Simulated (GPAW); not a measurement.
**1T-SnSTe monolayer: work function by functional and basis**

How far do functional and basis move the work function of 1T-SnSTe monolayer?

Main program and level: GPAW 26.7.0; GPAW, PAW setups; layer in a repeated cell with vacuum, relaxation of atoms and in-plane cell, in the first sound run; inputs show where later runs differ.

**1. The starting structure**

The cell holds 3 atoms: 1 Te, 1 Sn and 1 S. Cell: a = 3.742 Å, b = 3.742 Å, c = 18.430 Å, α = 90.0°, β = 90.0°, γ = 120.0°. Vacuum lies along c.

Coordinates:

```
Te Sn S
1.0
     3.74228    0.00000    0.00000
    -1.87114    3.24091    0.00000
     0.00000    0.00000   18.43050
Te Sn S
1 1 1
Cartesian
  1.8711 1.0803 8.0000
  0.0000 0.0000 9.5361
  0.0000 2.1606 10.4305
```

**2. Relaxation**

The atoms are relaxed first, since the surface dipole, and with it the work function, follows the positions of the outer layers.

run.py

```python
import json
import numpy as np
from ase import Atoms
from ase.filters import FrechetCellFilter
from ase.optimize import BFGS
from gpaw import GPAW, PW

slab = Atoms(
    ['Te', 'Sn', 'S'],
    positions=[
        [1.87114, 1.08030, 8.00000],
        [0.00000, 0.00000, 9.53610],
        [-0.00000, 2.16060, 10.43052]],
    cell=[[3.74228, 0.0, 0.0], [-1.87114, 3.24091, 0.0], [0.0, 0.0, 18.4305]],
    pbc=[True, True, True])

slab.calc = GPAW(mode=PW(600), xc='PBE', kpts={'size': (9, 9, 1), 'gamma': True},
                 occupations={'name': 'fermi-dirac', 'width': 0.05}, nbands='200%',
                 convergence={'density': 1e-05}, maxiter=200,
                 symmetry={'tolerance': 1e-3}, txt='slab.txt')
result = {}
# The in-plane cell is free; stress needs a cell that repeats along all three vectors
path = []
opt = BFGS(FrechetCellFilter(slab, mask=[1, 1, 0, 0, 0, 1]), maxstep=0.2)
opt.attach(lambda: path.append((slab.get_potential_energy(), slab.positions.tolist(), slab.get_forces().tolist())))
result['relaxed'] = bool(opt.run(fmax=0.02, steps=45))
result['path'] = path
result['cell'] = slab.cell.tolist()
print('in-plane lattice', slab.cell.cellpar().round(4)[[0, 1, 5]])
energy = slab.get_potential_energy()
fermi = slab.calc.get_fermi_level()
v = slab.calc.get_electrostatic_potential().mean((0, 1)) - fermi
n = slab.calc.get_pseudo_density().mean((0, 1))
L = slab.cell[2, 2]
z = np.arange(len(v)) * L / len(v)
low, high = slab.positions[:, 2].min(), slab.positions[:, 2].max()
below, above = np.interp([low - 5.8, high + 5.8], z, v)
slopes = [np.interp(x, z, np.gradient(v, z)) for x in (low - 5.8, high + 5.8)]
eps = np.array([[slab.calc.get_eigenvalues(k, s) for k in range(len(slab.calc.get_ibz_k_points()))]
                for s in range(slab.calc.get_number_of_spins())]) - fermi
top, bottom = eps[eps < 0].max(), eps[eps > 0].min()
dipole = slab.get_dipole_moment()[2]
print(f'energy {energy:.4f} eV, Fermi level {fermi:.4f} eV, dipole {dipole:.5f} e A')
print(f'potential 5.8 A off the faces, from the Fermi level: lower {below:.4f} eV, upper {above:.4f} eV')
print(f'slope of the potential there: lower {slopes[0]:.5f}, upper {slopes[1]:.5f} eV/A')
print(f'nearest levels on the mesh: {top:.4f} and {bottom:.4f} eV')
print('magnetic moment', round(slab.get_magnetic_moment(), 3))
result.update(energy=energy, fermi=fermi, dipole=dipole, below=below, above=above, slopes=slopes, edges=[top, bottom],
              z=z.tolist(), v=v.tolist(), n=n.tolist(), positions=slab.positions.tolist(),
              forces=slab.get_forces(apply_constraint=False).tolist(), moments=slab.get_magnetic_moments().tolist())
json.dump(result, open('result.json', 'w'))
```

Launch:

```sh
OMP_NUM_THREADS=1 OPENBLAS_NUM_THREADS=1 python run.py
```

The log of the run:

```text
Step          Energy          fmax
BFGS:    0       -9.126367        5.613366
BFGS:    1      -10.440293        3.920552
BFGS:    2      -11.531922        1.581487
BFGS:    3      -11.674278        0.765818
BFGS:    4      -11.701943        0.462992
BFGS:    5      -11.718093        0.540238
BFGS:    6      -11.748849        0.543072
BFGS:    7      -11.779150        0.510885
BFGS:    8      -11.807724        0.597578
BFGS:    9      -11.820082        0.384041
BFGS:   10      -11.823953        0.198223
BFGS:   11      -11.826720        0.066272
BFGS:   12      -11.827176        0.018436
in-plane lattice [  3.8831   3.8831 120.    ]
energy -11.8238 eV, Fermi level -1.4519 eV, dipole -0.07194 e A
potential 5.8 A off the faces, from the Fermi level: lower 5.0556 eV, upper 5.2451 eV
slope of the potential there: lower -0.05387, upper -0.05394 eV/A
nearest levels on the mesh: -0.2228 and 0.0396 eV
magnetic moment 0.0
```

Wall time 10 min (1 thread of Arm Neoverse V2, shared host); peak memory 0.46 GiB.

This step gave:

```yaml
dipole_along_the_normal: -0.07194 e·Å
levels_nearest_the_fermi_level_on_the_mesh: -0.2228, 0.03959 eV from the Fermi level
```

Electrostatic potential energy of an electron (without an applied field's), less the Fermi level, planar mean against z:

```tsv
z (Å)	electrostatic potential energy of an electron (without an applied field's), less the Fermi level, planar mean (eV)
0.0	5.15
0.5	5.12
1.0	5.10
1.5	5.07
2.0	5.04
2.5	5.02
3.0	4.99
3.5	4.96
4.0	4.93
4.5	4.90
5.0	4.85
5.5	4.70
6.0	4.19
6.5	2.22
7.0	-4.67
7.5	-15.8
8.0	-9.61
8.5	-2.72
9.0	-7.45
9.5	-14.5
10.0	-7.46
10.5	-6.84
11.0	-10.9
11.5	0.128
12.0	4.29
12.5	5.21
13.0	5.39
13.5	5.41
14.0	5.39
14.5	5.36
15.0	5.34
15.5	5.31
16.0	5.28
16.5	5.26
17.0	5.23
17.5	5.20
18.0	5.18
```

Pseudo valence density, planar mean against z:

```tsv
z (Å)	pseudo valence density, planar mean (e/Å³)
4.0	9.8e-5
4.5	4.1e-4
5.0	0.00171
5.5	0.00706
6.0	0.0284
6.5	0.102
7.0	0.243
7.5	0.107
8.0	0.266
8.5	0.271
9.0	0.460
9.5	1.10
10.0	0.462
10.5	0.363
11.0	0.281
11.5	0.214
12.0	0.0640
12.5	0.0138
13.0	0.00288
13.5	6.3e-4
14.0	1.4e-4
14.5	3.2e-5
```

The relaxation lowered the energy of the cell by 2.70 eV (energies extrapolated to zero smearing; the optimiser's log prints free energies). The largest force left on a free atom is 0.018 eV/Å.

**3. The slab's potential**

With the geometry fixed, the planar mean of the potential gives the vacuum level on each side.

This step: GPAW, PAW setups; slab in vacuum (GPAW 26.7.0).

The cell differs from the one that the last finished run ended in (c 18.430 → 19.316 Å).

Edit run.py of step 2 so:

```diff
@@ -3,4 +3,2 @@
 from ase import Atoms
-from ase.filters import FrechetCellFilter
-from ase.optimize import BFGS
 from gpaw import GPAW, PW
@@ -10,21 +8,14 @@
     positions=[
-        [1.87114, 1.08030, 8.00000],
-        [0.00000, 0.00000, 9.53610],
-        [-0.00000, 2.16060, 10.43052]],
-    cell=[[3.74228, 0.0, 0.0], [-1.87114, 3.24091, 0.0], [0.0, 0.0, 18.4305]],
-    pbc=[True, True, True])
+        [1.94155, 1.12095, 8.00000],
+        [-0.00000, 0.00000, 9.89546],
+        [-0.00000, 2.24190, 11.31573]],
+    cell=[[3.8831, -0.0, 0.0], [-1.94155, 3.36287, 0.0], [0.0, 0.0, 19.3157]],
+    pbc=[True, True, False])
 
-slab.calc = GPAW(mode=PW(600), xc='PBE', kpts={'size': (9, 9, 1), 'gamma': True},
+slab.calc = GPAW(mode=PW(400), xc='PBE', kpts={'size': (9, 9, 1), 'gamma': True},
                  occupations={'name': 'fermi-dirac', 'width': 0.05}, nbands='200%',
                  convergence={'density': 1e-05}, maxiter=200,
+                 poissonsolver={'dipolelayer': 'xy'},
                  symmetry={'tolerance': 1e-3}, txt='slab.txt')
 result = {}
-# The in-plane cell is free; stress needs a cell that repeats along all three vectors
-path = []
-opt = BFGS(FrechetCellFilter(slab, mask=[1, 1, 0, 0, 0, 1]), maxstep=0.2)
-opt.attach(lambda: path.append((slab.get_potential_energy(), slab.positions.tolist(), slab.get_forces().tolist())))
-result['relaxed'] = bool(opt.run(fmax=0.02, steps=45))
-result['path'] = path
-result['cell'] = slab.cell.tolist()
-print('in-plane lattice', slab.cell.cellpar().round(4)[[0, 1, 5]])
 energy = slab.get_potential_energy()
```

The log of the run:

```text
energy -11.6730 eV, Fermi level -1.6311 eV, dipole -0.05068 e A
potential 5.8 A off the faces, from the Fermi level: lower 4.8150 eV, upper 5.5128 eV
slope of the potential there: lower -0.00001, upper 0.00000 eV/A
nearest levels on the mesh: -0.2230 and 0.0396 eV
magnetic moment 0.0
```

Run time: 25 s. Hardware: 1 thread; peak memory 0.2 GiB.

This step gave:

- dipole along the normal: -0.05068 e·Å
- levels nearest the Fermi level on the mesh: -0.2230, 0.03962 eV from the Fermi level
- upper work function: 5.513 eV
- lower work function: 4.815 eV

Electrostatic potential energy of an electron (without an applied field's), less the Fermi level, planar mean against z:

```tsv
z (Å)	electrostatic potential energy of an electron (without an applied field's), less the Fermi level, planar mean (eV)
0.0	5.16
0.5	4.82
1.0	4.82
1.5	4.82
2.0	4.82
2.5	4.82
3.0	4.82
3.5	4.81
4.0	4.81
4.5	4.81
5.0	4.80
5.5	4.77
6.0	4.61
6.5	3.99
7.0	1.52
7.5	-6.66
8.0	-16.2
8.5	-7.72
9.0	-2.74
9.5	-9.13
10.0	-14.0
10.5	-6.36
11.0	-8.18
11.5	-9.22
12.0	1.29
12.5	4.59
13.0	5.32
13.5	5.47
14.0	5.50
14.5	5.51
15.0	5.51
15.5	5.51
16.0	5.51
16.5	5.51
17.0	5.51
17.5	5.51
18.0	5.51
18.5	5.51
19.0	5.45
```

Pseudo valence density, planar mean against z:

z (Å), pseudo valence density, planar mean (e/Å³) and a bar from the least value:
```
     0.00       0.00 
     0.43       0.00 
     1.07       0.00 
     1.50       0.00 
     2.15       0.00 
     2.58       0.00 
     3.00       0.00 
     3.65       0.00 
     4.08       0.00 
     4.72       0.00 
     5.15       0.00 
     5.58       0.00 
     6.22       0.02 
     6.65       0.05 #
     7.30       0.22 ######
     7.73       0.19 #####
     8.16       0.14 ####
     8.80       0.28 ########
     9.23       0.31 ########
     9.87       1.11 ##############################
    10.30       0.58 ################
    10.95       0.36 ##########
    11.37       0.27 #######
    11.80       0.25 #######
    12.45       0.06 ##
    12.88       0.02 
    13.52       0.00 
    13.95       0.00 
    14.38       0.00 
    15.02       0.00 
    15.45       0.00 
    16.10       0.00 
    16.53       0.00 
    16.95       0.00 
    17.60       0.00 
    18.03       0.00 
    18.67       0.00 
    19.10       0.00
```

The potential is flat to 1.3e-5 eV/Å where it is read, so the vacuum is wide enough.

**4. Self-consistent run: xc = "RPBE"**

The same geometry under RPBE, to see how far the functional moves the levels against the vacuum.

Edit run.py of step 3 so:

```diff
@@ -14,3 +14,3 @@
 
-slab.calc = GPAW(mode=PW(400), xc='PBE', kpts={'size': (9, 9, 1), 'gamma': True},
+slab.calc = GPAW(mode=PW(400), xc='RPBE', kpts={'size': (9, 9, 1), 'gamma': True},
                  occupations={'name': 'fermi-dirac', 'width': 0.05}, nbands='200%',
```

The log of the run:

```text
energy -10.7600 eV, Fermi level -1.5352 eV, dipole -0.05167 e A
potential 5.8 A off the faces, from the Fermi level: lower 4.7145 eV, upper 5.4261 eV
slope of the potential there: lower -0.00001, upper 0.00000 eV/A
nearest levels on the mesh: -0.1827 and 0.0336 eV
magnetic moment 0.0
```

Wall time 25 s (1 thread); peak memory 0.2 GiB.

Numbers from this step:

* dipole along the normal: -0.05167 e·Å
* levels nearest the Fermi level on the mesh: -0.1827, 0.03356 eV from the Fermi level
* upper work function: 5.426 eV
* lower work function: 4.714 eV

The electrostatic potential energy of an electron (without an applied field's), less the Fermi level, planar mean by z:

```tsv
z (Å)	electrostatic potential energy of an electron (without an applied field's), less the Fermi level, planar mean (eV)
0.0	5.07
0.5	4.71
1.0	4.71
1.5	4.71
2.0	4.71
2.5	4.71
3.0	4.71
3.5	4.71
4.0	4.71
4.5	4.71
5.0	4.70
5.5	4.66
6.0	4.51
6.5	3.88
7.0	1.42
7.5	-6.75
8.0	-16.3
8.5	-7.81
9.0	-2.85
9.5	-9.25
10.0	-14.1
10.5	-6.48
11.0	-8.29
11.5	-9.32
12.0	1.21
12.5	4.50
13.0	5.23
13.5	5.38
14.0	5.42
14.5	5.42
15.0	5.43
15.5	5.43
16.0	5.43
16.5	5.43
17.0	5.43
17.5	5.43
18.0	5.43
18.5	5.43
19.0	5.36
```

The pseudo valence density, planar mean by z:

z (Å), pseudo valence density, planar mean (e/Å³) and a bar from the least value:
```
     0.00       0.00 
     0.64       0.00 
     1.29       0.00 
     1.93       0.00 
     2.58       0.00 
     3.22       0.00 
     3.86       0.00 
     4.51       0.00 
     5.37       0.00 
     6.01       0.01 
     6.65       0.05 #
     7.30       0.22 ######
     7.94       0.09 ###
     8.58       0.30 ########
     9.23       0.31 ########
     9.87       1.11 ##############################
    10.52       0.40 ###########
    11.16       0.32 #########
    11.80       0.25 #######
    12.45       0.06 ##
    13.09       0.01 
    13.74       0.00 
    14.59       0.00 
    15.24       0.00 
    15.88       0.00 
    16.53       0.00 
    17.17       0.00 
    17.81       0.00 
    18.46       0.00 
    19.10       0.00
```

Force by atom:

```tsv
atom	x (eV/Å)	y (eV/Å)	z (eV/Å)	size
Te1	0.000	0.000	-0.160	0.160
Sn2	0.000	0.000	0.003	0.003
S3	0.000	0.000	0.156	0.156
```

The upper face's work function is 5.426 eV, against 5.513 eV in the first plane-wave PBE run at this geometry.

**5. Self-consistent run: xc = "revPBE"**

The same geometry under revPBE, to see how far the functional moves the levels against the vacuum.

Edit run.py of step 4 so:

```diff
@@ -14,3 +14,3 @@
 
-slab.calc = GPAW(mode=PW(400), xc='RPBE', kpts={'size': (9, 9, 1), 'gamma': True},
+slab.calc = GPAW(mode=PW(400), xc='revPBE', kpts={'size': (9, 9, 1), 'gamma': True},
                  occupations={'name': 'fermi-dirac', 'width': 0.05}, nbands='200%',
```

The log of the run:

```text
energy -10.8722 eV, Fermi level -1.5435 eV, dipole -0.05102 e A
potential 5.8 A off the faces, from the Fermi level: lower 4.7186 eV, upper 5.4212 eV
slope of the potential there: lower -0.00001, upper 0.00000 eV/A
nearest levels on the mesh: -0.1925 and 0.0351 eV
magnetic moment 0.0
```

The job ended after 25 s (1 thread; peak memory 0.2 GiB).

Numbers from this step:

```
dipole along the normal                    : -0.05102 e·Å
levels nearest the Fermi level on the mesh : -0.1925, 0.03507 eV from the Fermi level
upper work function                        : 5.421 eV
lower work function                        : 4.719 eV
```

Electrostatic potential energy of an electron (without an applied field's), less the Fermi level, planar mean against z:

```tsv
z (Å)	electrostatic potential energy of an electron (without an applied field's), less the Fermi level, planar mean (eV)
0	5.07
1	4.72
2	4.72
3	4.72
4	4.72
5	4.71
6	4.52
7	1.45
8	-16.3
9	-2.82
10	-14.1
11	-8.26
12	1.22
13	5.23
14	5.41
15	5.42
16	5.42
17	5.42
18	5.42
19	5.36
```

The upper face's work function is 5.421 eV, against 5.513 eV in the first plane-wave PBE run at this geometry.

**6. Self-consistent run: xc = "LDA"**

The same geometry under LDA, to see how far the functional moves the levels against the vacuum.

Edit run.py of step 5 so:

```diff
@@ -14,3 +14,3 @@
 
-slab.calc = GPAW(mode=PW(400), xc='revPBE', kpts={'size': (9, 9, 1), 'gamma': True},
+slab.calc = GPAW(mode=PW(400), xc='LDA', kpts={'size': (9, 9, 1), 'gamma': True},
                  occupations={'name': 'fermi-dirac', 'width': 0.05}, nbands='200%',
```

The log of the run:

```text
energy -13.3920 eV, Fermi level -1.8981 eV, dipole -0.04806 e A
potential 5.8 A off the faces, from the Fermi level: lower 5.0867 eV, upper 5.7480 eV
slope of the potential there: lower -0.00001, upper 0.00000 eV/A
nearest levels on the mesh: -0.2457 and 0.0547 eV
magnetic moment 0.0
```

Run time: 24 s. Hardware: 1 thread; peak memory 0.2 GiB.

Numbers from this step:

```
dipole along the normal                    : -0.04806 e·Å
levels nearest the Fermi level on the mesh : -0.2457, 0.05474 eV from the Fermi level
upper work function                        : 5.748 eV
lower work function                        : 5.087 eV
```

Table of electrostatic potential energy of an electron (without an applied field's), less the Fermi level, planar mean by z:

z (Å), electrostatic potential energy of an electron (without an applied field's), less the Fermi level, planar mean (eV) and a bar from the least value:
```
      0.0        5.4 ##############################
      0.5        5.1 #############################
      1.0        5.1 #############################
      1.5        5.1 #############################
      2.0        5.1 #############################
      2.5        5.1 #############################
      3.0        5.1 #############################
      3.5        5.1 #############################
      4.0        5.1 #############################
      4.5        5.1 #############################
      5.0        5.1 #############################
      5.5        5.0 #############################
      6.0        4.9 #############################
      6.5        4.3 ############################
      7.0        1.8 #########################
      7.5       -6.4 #############
      8.0      -16.0 
      8.5       -7.4 ############
      9.0       -2.4 ###################
      9.5       -8.8 ##########
     10.0      -13.7 ###
     10.5       -6.0 ##############
     11.0       -7.9 ###########
     11.5       -9.0 ##########
     12.0        1.5 ########################
     12.5        4.8 #############################
     13.0        5.6 ##############################
     13.5        5.7 ##############################
     14.0        5.7 ##############################
     14.5        5.7 ##############################
     15.0        5.7 ##############################
     15.5        5.7 ##############################
     16.0        5.7 ##############################
     16.5        5.7 ##############################
     17.0        5.7 ##############################
     17.5        5.7 ##############################
     18.0        5.7 ##############################
     18.5        5.7 ##############################
     19.0        5.7 ##############################
```

The upper face's work function is 5.748 eV, against 5.513 eV in the first plane-wave PBE run at this geometry.

**7. OptPBE vdW: xc = "optPBE-vdW"**

The same geometry under optPBE-vdW, to see how far the functional moves the levels against the vacuum (the van der Waals functionals take revPBE setups).

Edit run.py of step 6 so:

```diff
@@ -14,3 +14,3 @@
 
-slab.calc = GPAW(mode=PW(400), xc='LDA', kpts={'size': (9, 9, 1), 'gamma': True},
+slab.calc = GPAW(mode=PW(400), xc='optPBE-vdW', kpts={'size': (9, 9, 1), 'gamma': True},
                  occupations={'name': 'fermi-dirac', 'width': 0.05}, nbands='200%',
```

The log of the run:

```text
energy -47.4368 eV, Fermi level -1.7928 eV, dipole -0.05255 e A
potential 5.8 A off the faces, from the Fermi level: lower 5.0239 eV, upper 5.7477 eV
slope of the potential there: lower -0.00002, upper 0.00001 eV/A
nearest levels on the mesh: -0.2067 and 0.0379 eV
magnetic moment 0.0
```

The job ended after 34 s (1 thread; peak memory 0.36 GiB).

This step gave:

```
dipole along the normal                    : -0.05255 e·Å
levels nearest the Fermi level on the mesh : -0.2067, 0.03787 eV from the Fermi level
lower work function                        : 5.024 eV
```

Table of electrostatic potential energy of an electron (without an applied field's), less the Fermi level, planar mean by z:

z (Å), electrostatic potential energy of an electron (without an applied field's), less the Fermi level, planar mean (eV) and a bar from the least value:
```
        0        5.4 ##############################
        1        5.0 #############################
        2        5.0 #############################
        3        5.0 #############################
        4        5.0 #############################
        5        5.0 #############################
        6        4.8 #############################
        7        1.6 ########################
        8      -16.2 
        9       -2.8 ##################
       10      -14.1 ###
       11       -8.1 ###########
       12        1.4 ########################
       13        5.5 ##############################
       14        5.7 ##############################
       15        5.7 ##############################
       16        5.7 ##############################
       17        5.7 ##############################
       18        5.7 ##############################
       19        5.7 ##############################
```

The upper face's work function is 5.748 eV, against 5.513 eV in the first plane-wave PBE run at this geometry.

(Continued in part 2 of 2.)

[Logs are printed without paths, hosts, clocks, repeated set-up lines and the standing remarks that a program may print on its own settings, such as how far it seeks lower states.]

[Hosts, paths, dates, database ids (printed as entryN), source tags and the programs' standing remarks are cut or masked in the printed files.]
